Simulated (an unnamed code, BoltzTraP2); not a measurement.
# Strain and the band edges of Ca2TeS (invented, CuAu-ordered zincblende type)

What does a small strain do to the gap and valleys of Ca2TeS (invented, CuAu-ordered zincblende type)? The cell was relaxed beforehand at this level; its volume lies 7.0 % under that of the starting entry.

Program: the unnamed code. Level of theory: DFT PBE, scalar-relativistic, plane waves, PAW. Results are calculated unless marked as measured.

## 1. Starting point

Symmetry: P-4m2, No. 115, tetragonal system. Conventional cell: a = 4.768 Å, b = 4.768 Å, c = 6.560 Å, α = 90.00°, β = 90.00°, γ = 90.00°. S has 4 Ca at 2.76 Å nearest. Te has 4 Ca at 3.04 Å nearest. Nearest to Ca lie 2 S at 2.76 Å and 2 Te at 3.04 Å. Farther neighbours and most contacts between anions are not listed.

## 2. Tighter thresholds

The runs that follow take small differences, which need a base closer to rest than an ordinary relaxation gives.

Input file input.yaml:

```yaml
crystal:
  lattice:
    - [4.7684810018, 0.0, 0.0]
    - [0.0, 4.7684810018, 0.0]
    - [0.0, 0.0, 6.5604514368]
  atoms:
    - { symbol: S, position: [0.0, 0.0, 0.0] }
    - { symbol: Te, position: [0.5, 0.5, 0.5] }
    - { symbol: Ca, position: [0.0, 0.5, 0.2130440307] }
    - { symbol: Ca, position: [0.5, 0.0, 0.7869559693] }
kpoints:
  mp_grid: { grid: [6, 6, 4] }
hamiltonian:
  xc: pbe
scf:
  occupations: { method: fixed }
output:
  forces: true
  stress: true
  eigenvalues: true
relax:
  adjacent_minimum: "off"
  f_tol: 0.001
  max_steps: 60
  cell: { stress_tol: 0.01 }
```

Run with:

```console
> dft run input.yaml --threads 2 --pin off --max-ram 5120MiB --backend cpu --events-out ev --progress --plain --runs-dir out
```

Numbers of over 12 decimals in the logs are rounded to 6 here.

The program printed:

```text
Engine: dft, aarch64-unknown-linux-gnu
Pseudopotentials: kind: paw
Pseudopotential: S, paw, valence charge 6, recommended cutoff 420 eV (normal), S.paw
Pseudopotential: Te, paw, valence charge 16, recommended cutoff 420 eV (normal), Te.paw
Pseudopotential: Ca, paw, valence charge 10, recommended cutoff 420 eV (normal), Ca.paw
Functional definition: PBE
  parameter kappa = 0.804
[...]
F+E_penalty+E_count = -11522.27660048 eV   max|allowed force component| = 8.670e-4 eV/Å   (the final SCF, on the basis selected at the relaxed cell)
  cell:  # Å, volume = 149.2260 Å³
    - [4.769316, 0, 0]
    - [0, 4.769316, 0.0]
    - [0, 0.0, 6.560430]
  atoms:
    - { symbol: S, position: [0, 0, 0.0] }
    - { symbol: Te, position: [0.5, 0.5, 0.5] }
    - { symbol: Ca, position: [0, 0.5, 0.213087] }
    - { symbol: Ca, position: [0.5, 0, 0.786913] }
[key lines of the parts left out:]
SCF converged after 6 iterations
Free energy (F): -11522.276600 eV
Fermi energy:    3.435933 eV
P = ⅓ Tr σ = -0.0009 GPa (-0.009 kbar)
```

Elapsed: 18 s, on 2 threads of Arm Neoverse V1, shared host; peak memory 0.42 GiB.

Little changed from the start: no atom moved by 0.005 Å and no cell edge by 0.1 %.

This step gave:

```yaml
free_energy: -11522.2766 eV
pressure: -9.06e-4 GPa
energy_per_atom: -2880.5692 eV
volume_per_atom: 37.31 Å³
vbm_k: 0, -0.5, 0
cbm_k: 0, 0, 0
gap_on_the_ground_state_mesh: 2.201 eV
direct_gap_on_the_ground_state_mesh: 2.317 eV
```

## 3. Effective masses

Central differences along 13 directions give the curvature at each extremum. Two step lengths are used, which the caption names.

Input file input.yaml:

```yaml
crystal:
  lattice:
    - [4.7693155923, 0.0, 0.0]
    - [0.0, 4.7693155923, 0.0]
    - [0.0, 0.0, 6.5604298346]
  atoms:
    - { symbol: S, position: [0.0, 0.0, 0.0] }
    - { symbol: Te, position: [0.5, 0.5, 0.5] }
    - { symbol: Ca, position: [0.0, 0.5, 0.2130866902] }
    - { symbol: Ca, position: [0.5, 0.0, 0.7869133098] }
kpoints:
  mp_grid: { grid: [6, 6, 4] }
hamiltonian:
  xc: pbe
scf:
  occupations: { method: gaussian, width: 0.01 }
  n_extra_bands: 10
output:
  eigenvalues: true
  eigenstates:
    kpoints:
      - [0.0, 0.0, 0.0]
      - [0.006072481, 0.0, 0.0]
      - [0.0, 0.006072481, 0.0]
      - [0.0, 0.0, 0.008352999]
      - [0.004293893, 0.004293893, 0.0]
      - [0.004293893, -0.004293893, 0.0]
      - [0.004293893, 0.0, 0.005906462]
      - [0.004293893, 0.0, -0.005906462]
      [... 204 more points cut here ...]
checkpoint:
  read: start.run
  write: ck
  compress: false
  write_wavefunctions: false
  write_every: 100000
```

The program printed:

```text
Warning: checkpoint.read: basis.xc_grid differs: saved 2, current 1 (points along each axis for each point of the dense box; where the key is left out runs that use forces, runs that use the stress, dielectric runs by a finite field, finite-displacement phonons, runs of phonons.displacement_patterns under a GGA or a meta-GGA, phonons by method: dfpt, dielectric runs by the response, runs on support functions, runs on [...]
[...]
--- Band table (eV; the first three rows and the last of 30) ---
  k-point 0: bands = [... 17 lower, 2.2333, 2.8050, 3.3204, 3.3204, 5.6371, 6.7635, 7.5115, 7.8567, ... 6 higher]
  k-point 1: bands = [... 17 lower, 2.2314, 2.4710, 3.3101, 3.3101, 6.1968, 7.0306, 7.8572, 7.9253, ... 6 higher]
  k-point 2: bands = [... 17 lower, 2.2294, 2.2294, 3.2998, 3.2998, 6.8652, 7.2177, 8.0182, 8.1760, ... 6 higher]
  k-point 29: bands = [... 17 lower, 2.4692, 2.4692, 2.6000, 2.8168, 6.2663, 6.7927, 7.4425, 7.4425, ... 6 higher]
[key lines of the parts left out:]
SCF converged after 3 iterations
Free energy (F): -11522.276693 eV
Fermi energy:    4.536546 eV
```

The job ended after 43 s (2 threads; peak memory 0.69 GiB; 86 s of CPU time).

Numbers from this step:

* free energy: -11522.2767 eV
* gap: 2.201 eV
* least direct gap at the extrema: 2.317 eV

Principal masses from central differences at 0.008 and 0.03 1/Å; none where several bands meet, where no mass tensor could be fitted or where the gap at the point is too small for a parabola. Band extrema:

```
      band  point    k1    k2  k3  valleys in the zone  degeneracy  E - E_VBM (eV)  direct gap there (eV)  m1 (m_e)  m2 (m_e)  m3 (m_e)  DOS mass of one valley (m_e)  conductivity mass (m_e)  non-parabolicity (1/eV)
conduction      Γ     0     0   0                    1           1           2.201                  2.317     0.311     0.588     0.588                         0.476                    0.454                        -
conduction      M  -0.5  -0.5   0                    1           1           2.531                   3.04      1.17      1.86      1.86                          1.59                     1.56                        -
   valence      X     0  -0.5   0                    2           1               0                  3.389     0.784      5.61       9.7                          3.49                     1.93                        -
   valence      M  -0.5  -0.5   0                    1           1         -0.5098                   3.04      2.03      2.03      3.09                          2.33                     2.29                        -
```

The refined gap is 2.201 eV, within a few meV of the value on the ground-state mesh. Spin–orbit coupling is left out, and with these heavy atoms it can move the edges and change the masses.

## 4. Strained cell: uniform, +0.5 %

Uniform scaling of the cell gives the volume potentials and the stiffness against it.

The cell differs from the one that the last finished run ended in (a 4.769 → 4.793 Å, b 4.769 → 4.793 Å, c 6.560 → 6.593 Å).

Input file input.yaml:

```yaml
crystal:
  lattice:
    - [4.7931621703, 0.0, 0.0]
    - [0.0, 4.7931621703, 0.0]
    - [0.0, 0.0, 6.5932319838]
  atoms:
    - { symbol: S, position: [0.0, 0.0, 0.0] }
    - { symbol: Te, position: [0.5, 0.5, 0.5] }
    - { symbol: Ca, position: [0.0, 0.5, 0.2130866902] }
    - { symbol: Ca, position: [0.5, 0.0, 0.7869133098] }
kpoints:
  mp_grid: { grid: [6, 6, 4] }
hamiltonian:
  xc: pbe
scf:
  occupations: { method: gaussian, width: 0.01 }
  n_extra_bands: 7
output:
  forces: true
  stress: true
  eigenvalues: true
  eigenstates:
    kpoints: [[0.0, 0.0, 0.0], [0.5, 0.5, 0.0], [0.0, 0.5, 0.0], [0.5, 0.0, 0.0]]
  write_potential: true
  volumetric_format: npy
relax:
  adjacent_minimum: "off"
  f_tol: 0.002
  max_steps: 30
```

The program printed:

```text
[...]
k-point 29: bands = [... 17 lower, 2.3703, 2.3703, 2.4982, 2.7082, 6.1559, 6.6788, 7.3140, 7.3140, ... 3 higher]
--- Relaxed structure (3 steps of the walk, 3 accepted, 0 SCFs on fresh bases) ---
  F+E_penalty+E_count = -11522.27335879 eV   max|allowed force component| = 4.020e-6 eV/Å
  atoms:
    - { symbol: S, position: [0, 0.0, 0.0] }
    - { symbol: Te, position: [0.5, 0.5, 0.5] }
    - { symbol: Ca, position: [0, 0.5, 0.213312] }
    - { symbol: Ca, position: [0.5, 0.0, 0.786688] }
[key lines of the parts left out:]
SCF converged after 5 iterations
Free energy (F): -11522.273359 eV
Fermi energy:    4.415927 eV
P = ⅓ Tr σ = -0.4548 GPa (-4.548 kbar)
```

Elapsed: 20 s, on 2 threads; peak memory 0.43 GiB; 40 s of CPU time.

Hardly anything moved in the relaxation; the energy changed by under 0.2 meV an atom.

From the run's Fermi level; bands 1 to 21 are filled. Levels at the listed points:

```
 k1   k2  k3  band 19 (eV)  band 20 (eV)  band 21 (eV)  band 22 (eV)  band 23 (eV)  band 24 (eV)
  0    0   0        -1.712        -1.208        -1.208         1.096         2.214         2.959
0.5  0.5   0        -1.671        -1.671          -1.6         1.444         1.975         2.993
  0  0.5   0        -2.216        -1.921        -1.096         2.285         2.821         3.077
0.5    0   0        -2.216        -1.921        -1.096         2.285         2.821         3.077
```

The pressure is -0.45 GPa.

## 5. Strained cell: uniform, -0.5 %

The same strain reversed: the difference of the two runs gives the linear term.

The cell differs from the one that the last finished run ended in (a 4.793 → 4.745 Å, b 4.793 → 4.745 Å, c 6.593 → 6.528 Å).

input.yaml, as its differences from that of step 4:

```diff
@@ -2,5 +2,5 @@
   lattice:
-    - [4.7931621703, 0.0, 0.0]
-    - [0.0, 4.7931621703, 0.0]
-    - [0.0, 0.0, 6.5932319838]
+    - [4.7454690143, 0.0, 0.0]
+    - [0.0, 4.7454690143, 0.0]
+    - [0.0, 0.0, 6.5276276854]
   atoms:
```

The program printed:

```text
[...]
Crystal: 4 atoms, lattice volume = 146.999 Å³
Basis set: ecut = 420 eV, 2877 PW (Γ), exchange–correlation on 64×64×90 points (8 copies of the dense FFT grid, shifted against one another)
Bands: 28, of which v1, the nominal top of the filled ones, is band 21 counted from 1 (20 counted from 0)
Symmetry: 8 space group operations
[...]
k-point 29: bands = [... 17 lower, 2.5708, 2.5708, 2.7041, 2.9281, 6.3782, 6.9083, 7.5725, 7.5725, ... 3 higher]
--- Relaxed structure (3 steps of the walk, 3 accepted, 0 SCFs on fresh bases) ---
  F+E_penalty+E_count = -11522.27329394 eV   max|allowed force component| = 4.114e-5 eV/Å
  atoms:
    - { symbol: S, position: [0, 0.0, 0] }
    - { symbol: Te, position: [0.5, 0.5, 0.5] }
    - { symbol: Ca, position: [0, 0.5, 0.212824] }
    - { symbol: Ca, position: [0.5, 0.0, 0.787176] }
[key lines of the parts left out:]
SCF converged after 5 iterations
Free energy (F): -11522.273294 eV
Fermi energy:    4.659000 eV
P = ⅓ Tr σ = 0.4830 GPa (4.830 kbar)
```

It took 19 s on 2 threads; peak memory 0.42 GiB; 38 s of CPU time.

No atom moved by 0.005 Å in the relaxation.

From the run's Fermi level; bands 1 to 21 are filled. Levels at the listed points:

```
 k1   k2  k3  band 19 (eV)  band 20 (eV)  band 21 (eV)  band 22 (eV)  band 23 (eV)  band 24 (eV)
  0    0   0        -1.751        -1.223        -1.223         1.104         2.242         2.991
0.5  0.5   0        -1.697        -1.697         -1.62         1.415         1.944         3.019
  0  0.5   0         -2.27        -1.957        -1.104         2.292         2.825         3.102
0.5    0   0         -2.27        -1.957        -1.104         2.292         2.825         3.102
```

The pressure is 0.48 GPa.

## 6. Strained cell: along x, +0.5 %

A stretch along x gives the potentials and stresses for that axis.

The cell differs from the one that the last finished run ended in (a 4.745 → 4.793 Å, b 4.745 → 4.769 Å, c 6.528 → 6.560 Å).

input.yaml, as its differences from that of step 5:

```diff
@@ -2,5 +2,5 @@
   lattice:
-    - [4.7454690143, 0.0, 0.0]
-    - [0.0, 4.7454690143, 0.0]
-    - [0.0, 0.0, 6.5276276854]
+    - [4.7931621703, 0.0, 0.0]
+    - [0.0, 4.7693155923, 0.0]
+    - [0.0, 0.0, 6.5604298346]
   atoms:
```

The program printed:

```text
[...]
Crystal: 4 atoms, lattice volume = 149.972 Å³
Basis set: ecut = 420 eV, 2935 PW (Γ), exchange–correlation on 72×64×90 points (8 copies of the dense FFT grid, shifted against one another)
Bands: 28, of which v1, the nominal top of the filled ones, is band 21 counted from 1 (20 counted from 0)
Symmetry: 4 space group operations
[...]
k-point 47: bands = [... 17 lower, 2.4314, 2.4407, 2.5683, 2.7792, 6.2321, 6.7587, 7.3892, 7.4040, ... 3 higher]
--- Relaxed structure (4 steps of the walk, 4 accepted, 0 SCFs on fresh bases) ---
  F+E_penalty+E_count = -11522.27610788 eV   max|allowed force component| = 1.029e-4 eV/Å
  atoms:
    - { symbol: S, position: [0, 0, -0.000558509] }
    - { symbol: Te, position: [0.5, 0.500000, 0.499463] }
    - { symbol: Ca, position: [0, 0.500000, 0.213549] }
    - { symbol: Ca, position: [0.5, 0, 0.787547] }
[key lines of the parts left out:]
SCF converged after 4 iterations
Free energy (F): -11522.276108 eV
Fermi energy:    4.499165 eV
P = ⅓ Tr σ = -0.1605 GPa (-1.605 kbar)
```

Run time: 39 s. Hardware: 2 threads; peak memory 0.48 GiB.

Hardly anything moved in the relaxation; the energy changed by under 0.2 meV an atom.

From the run's Fermi level; bands 1 to 21 are filled. Levels at the listed points:

```
 k1   k2  k3  band 19 (eV)  band 20 (eV)  band 21 (eV)  band 22 (eV)  band 23 (eV)  band 24 (eV)
  0    0   0        -1.726        -1.234        -1.207         1.097         2.219         2.966
0.5  0.5   0        -1.686        -1.677        -1.609          1.43         1.962         2.994
  0  0.5   0        -2.231        -1.934        -1.117         2.292         2.807          3.09
0.5    0   0        -2.235        -1.935        -1.097         2.268         2.825         3.069
```

## 7. Strained cell: along x, -0.5 %

The opposite sign, so that central differences cancel the even orders.

The cell differs from the one that the last finished run ended in (a 4.793 → 4.745 Å).

input.yaml, as its differences from that of step 6:

```diff
@@ -2,3 +2,3 @@
   lattice:
-    - [4.7931621703, 0.0, 0.0]
+    - [4.7454690143, 0.0, 0.0]
     - [0.0, 4.7693155923, 0.0]
```

The program printed:

```text
[...]
Crystal: 4 atoms, lattice volume = 148.480 Å³
Basis set: ecut = 420 eV, 2925 PW (Γ), exchange–correlation on 64×64×90 points (8 copies of the dense FFT grid, shifted against one another)
Bands: 28, of which v1, the nominal top of the filled ones, is band 21 counted from 1 (20 counted from 0)
Symmetry: 4 space group operations
[...]
--- Relaxed structure (4 steps of the walk, 4 accepted, 0 SCFs on fresh bases) ---
  F+E_penalty+E_count = -11522.27610343 eV   max|allowed force component| = 5.512e-5 eV/Å
  atoms:
    - { symbol: S, position: [1.32524639074871e-19, 0.0, 0.000575628] }
    - { symbol: Te, position: [0.500000, 0.500000, 0.500538] }
    - { symbol: Ca, position: [-1.1808635799353443e-19, 0.500000, 0.212574] }
    - { symbol: Ca, position: [0.500000, 0.0, 0.786312] }
[key lines of the parts left out:]
SCF converged after 4 iterations
Free energy (F): -11522.276103 eV
Fermi energy:    4.584326 eV
P = ⅓ Tr σ = 0.1610 GPa (1.610 kbar)
```

Run time: 35 s. Hardware: 2 threads; peak memory 0.47 GiB; 70 s of CPU time.

No atom moved by 0.005 Å in the relaxation.

From the run's Fermi level; bands 1 to 21 are filled. Levels at the listed points:

```
 k1   k2  k3  band 19 (eV)  band 20 (eV)  band 21 (eV)  band 22 (eV)  band 23 (eV)  band 24 (eV)
  0    0   0        -1.747        -1.235        -1.207         1.093         2.225         2.973
0.5  0.5   0        -1.702        -1.691        -1.622         1.419         1.947         2.999
  0  0.5   0        -2.266        -1.954        -1.093         2.274          2.83         3.078
0.5    0   0        -2.262        -1.953        -1.114         2.299          2.81           3.1
```

## 8. Strained cell: along z, +0.5 %

A stretch along z gives the potentials and stresses for that axis.

The cell differs from the one that the last finished run ended in (a 4.745 → 4.769 Å, c 6.560 → 6.593 Å).

input.yaml, as its differences from that of step 7:

```diff
@@ -2,5 +2,5 @@
   lattice:
-    - [4.7454690143, 0.0, 0.0]
+    - [4.7693155923, 0.0, 0.0]
     - [0.0, 4.7693155923, 0.0]
-    - [0.0, 0.0, 6.5604298346]
+    - [0.0, 0.0, 6.5932319838]
   atoms:
```

The program printed:

```text
[...]
Crystal: 4 atoms, lattice volume = 149.972 Å³
Basis set: ecut = 420 eV, 2935 PW (Γ), exchange–correlation on 64×64×90 points (8 copies of the dense FFT grid, shifted against one another)
Bands: 28, of which v1, the nominal top of the filled ones, is band 21 counted from 1 (20 counted from 0)
Symmetry: 8 space group operations
[...]
k-point 29: bands = [... 17 lower, 2.4368, 2.4368, 2.5606, 2.7829, 6.2235, 6.7468, 7.4045, 7.4045, ... 3 higher]
--- Relaxed structure (3 steps of the walk, 3 accepted, 0 SCFs on fresh bases) ---
  F+E_penalty+E_count = -11522.27623957 eV   max|allowed force component| = 1.178e-6 eV/Å
  atoms:
    - { symbol: S, position: [0, 0.0, 0] }
    - { symbol: Te, position: [0.500000, 0.500000, 0.5] }
    - { symbol: Ca, position: [0, 0.500000, 0.213433] }
    - { symbol: Ca, position: [0.500000, 0.0, 0.786567] }
[key lines of the parts left out:]
SCF converged after 5 iterations
Free energy (F): -11522.276240 eV
Fermi energy:    4.500194 eV
P = ⅓ Tr σ = -0.1469 GPa (-1.469 kbar)
```

Run time: 19 s. Hardware: 2 threads; peak memory 0.42 GiB.

From the run's Fermi level; bands 1 to 21 are filled. Levels at the listed points:

```
 k1   k2  k3  band 19 (eV)  band 20 (eV)  band 21 (eV)  band 22 (eV)  band 23 (eV)  band 24 (eV)
  0    0   0        -1.734        -1.209        -1.209         1.093         2.219         2.966
0.5  0.5   0        -1.686        -1.686        -1.613         1.434          1.96         2.998
  0  0.5   0        -2.247         -1.94        -1.093         2.291         2.825         3.087
0.5    0   0        -2.247         -1.94        -1.093         2.291         2.825         3.087
```

[end of part 1 of 2]

[Launcher and loader lines and one remark on files are left out of these logs.]

[Logs are printed without paths, hosts, clocks, repeated set-up lines and the standing remarks that a program may print on its own settings, such as how far it seeks lower states.]

[Hosts, paths, dates, database ids (printed as entryN), source tags and the programs' standing remarks are cut or masked in the printed files.]
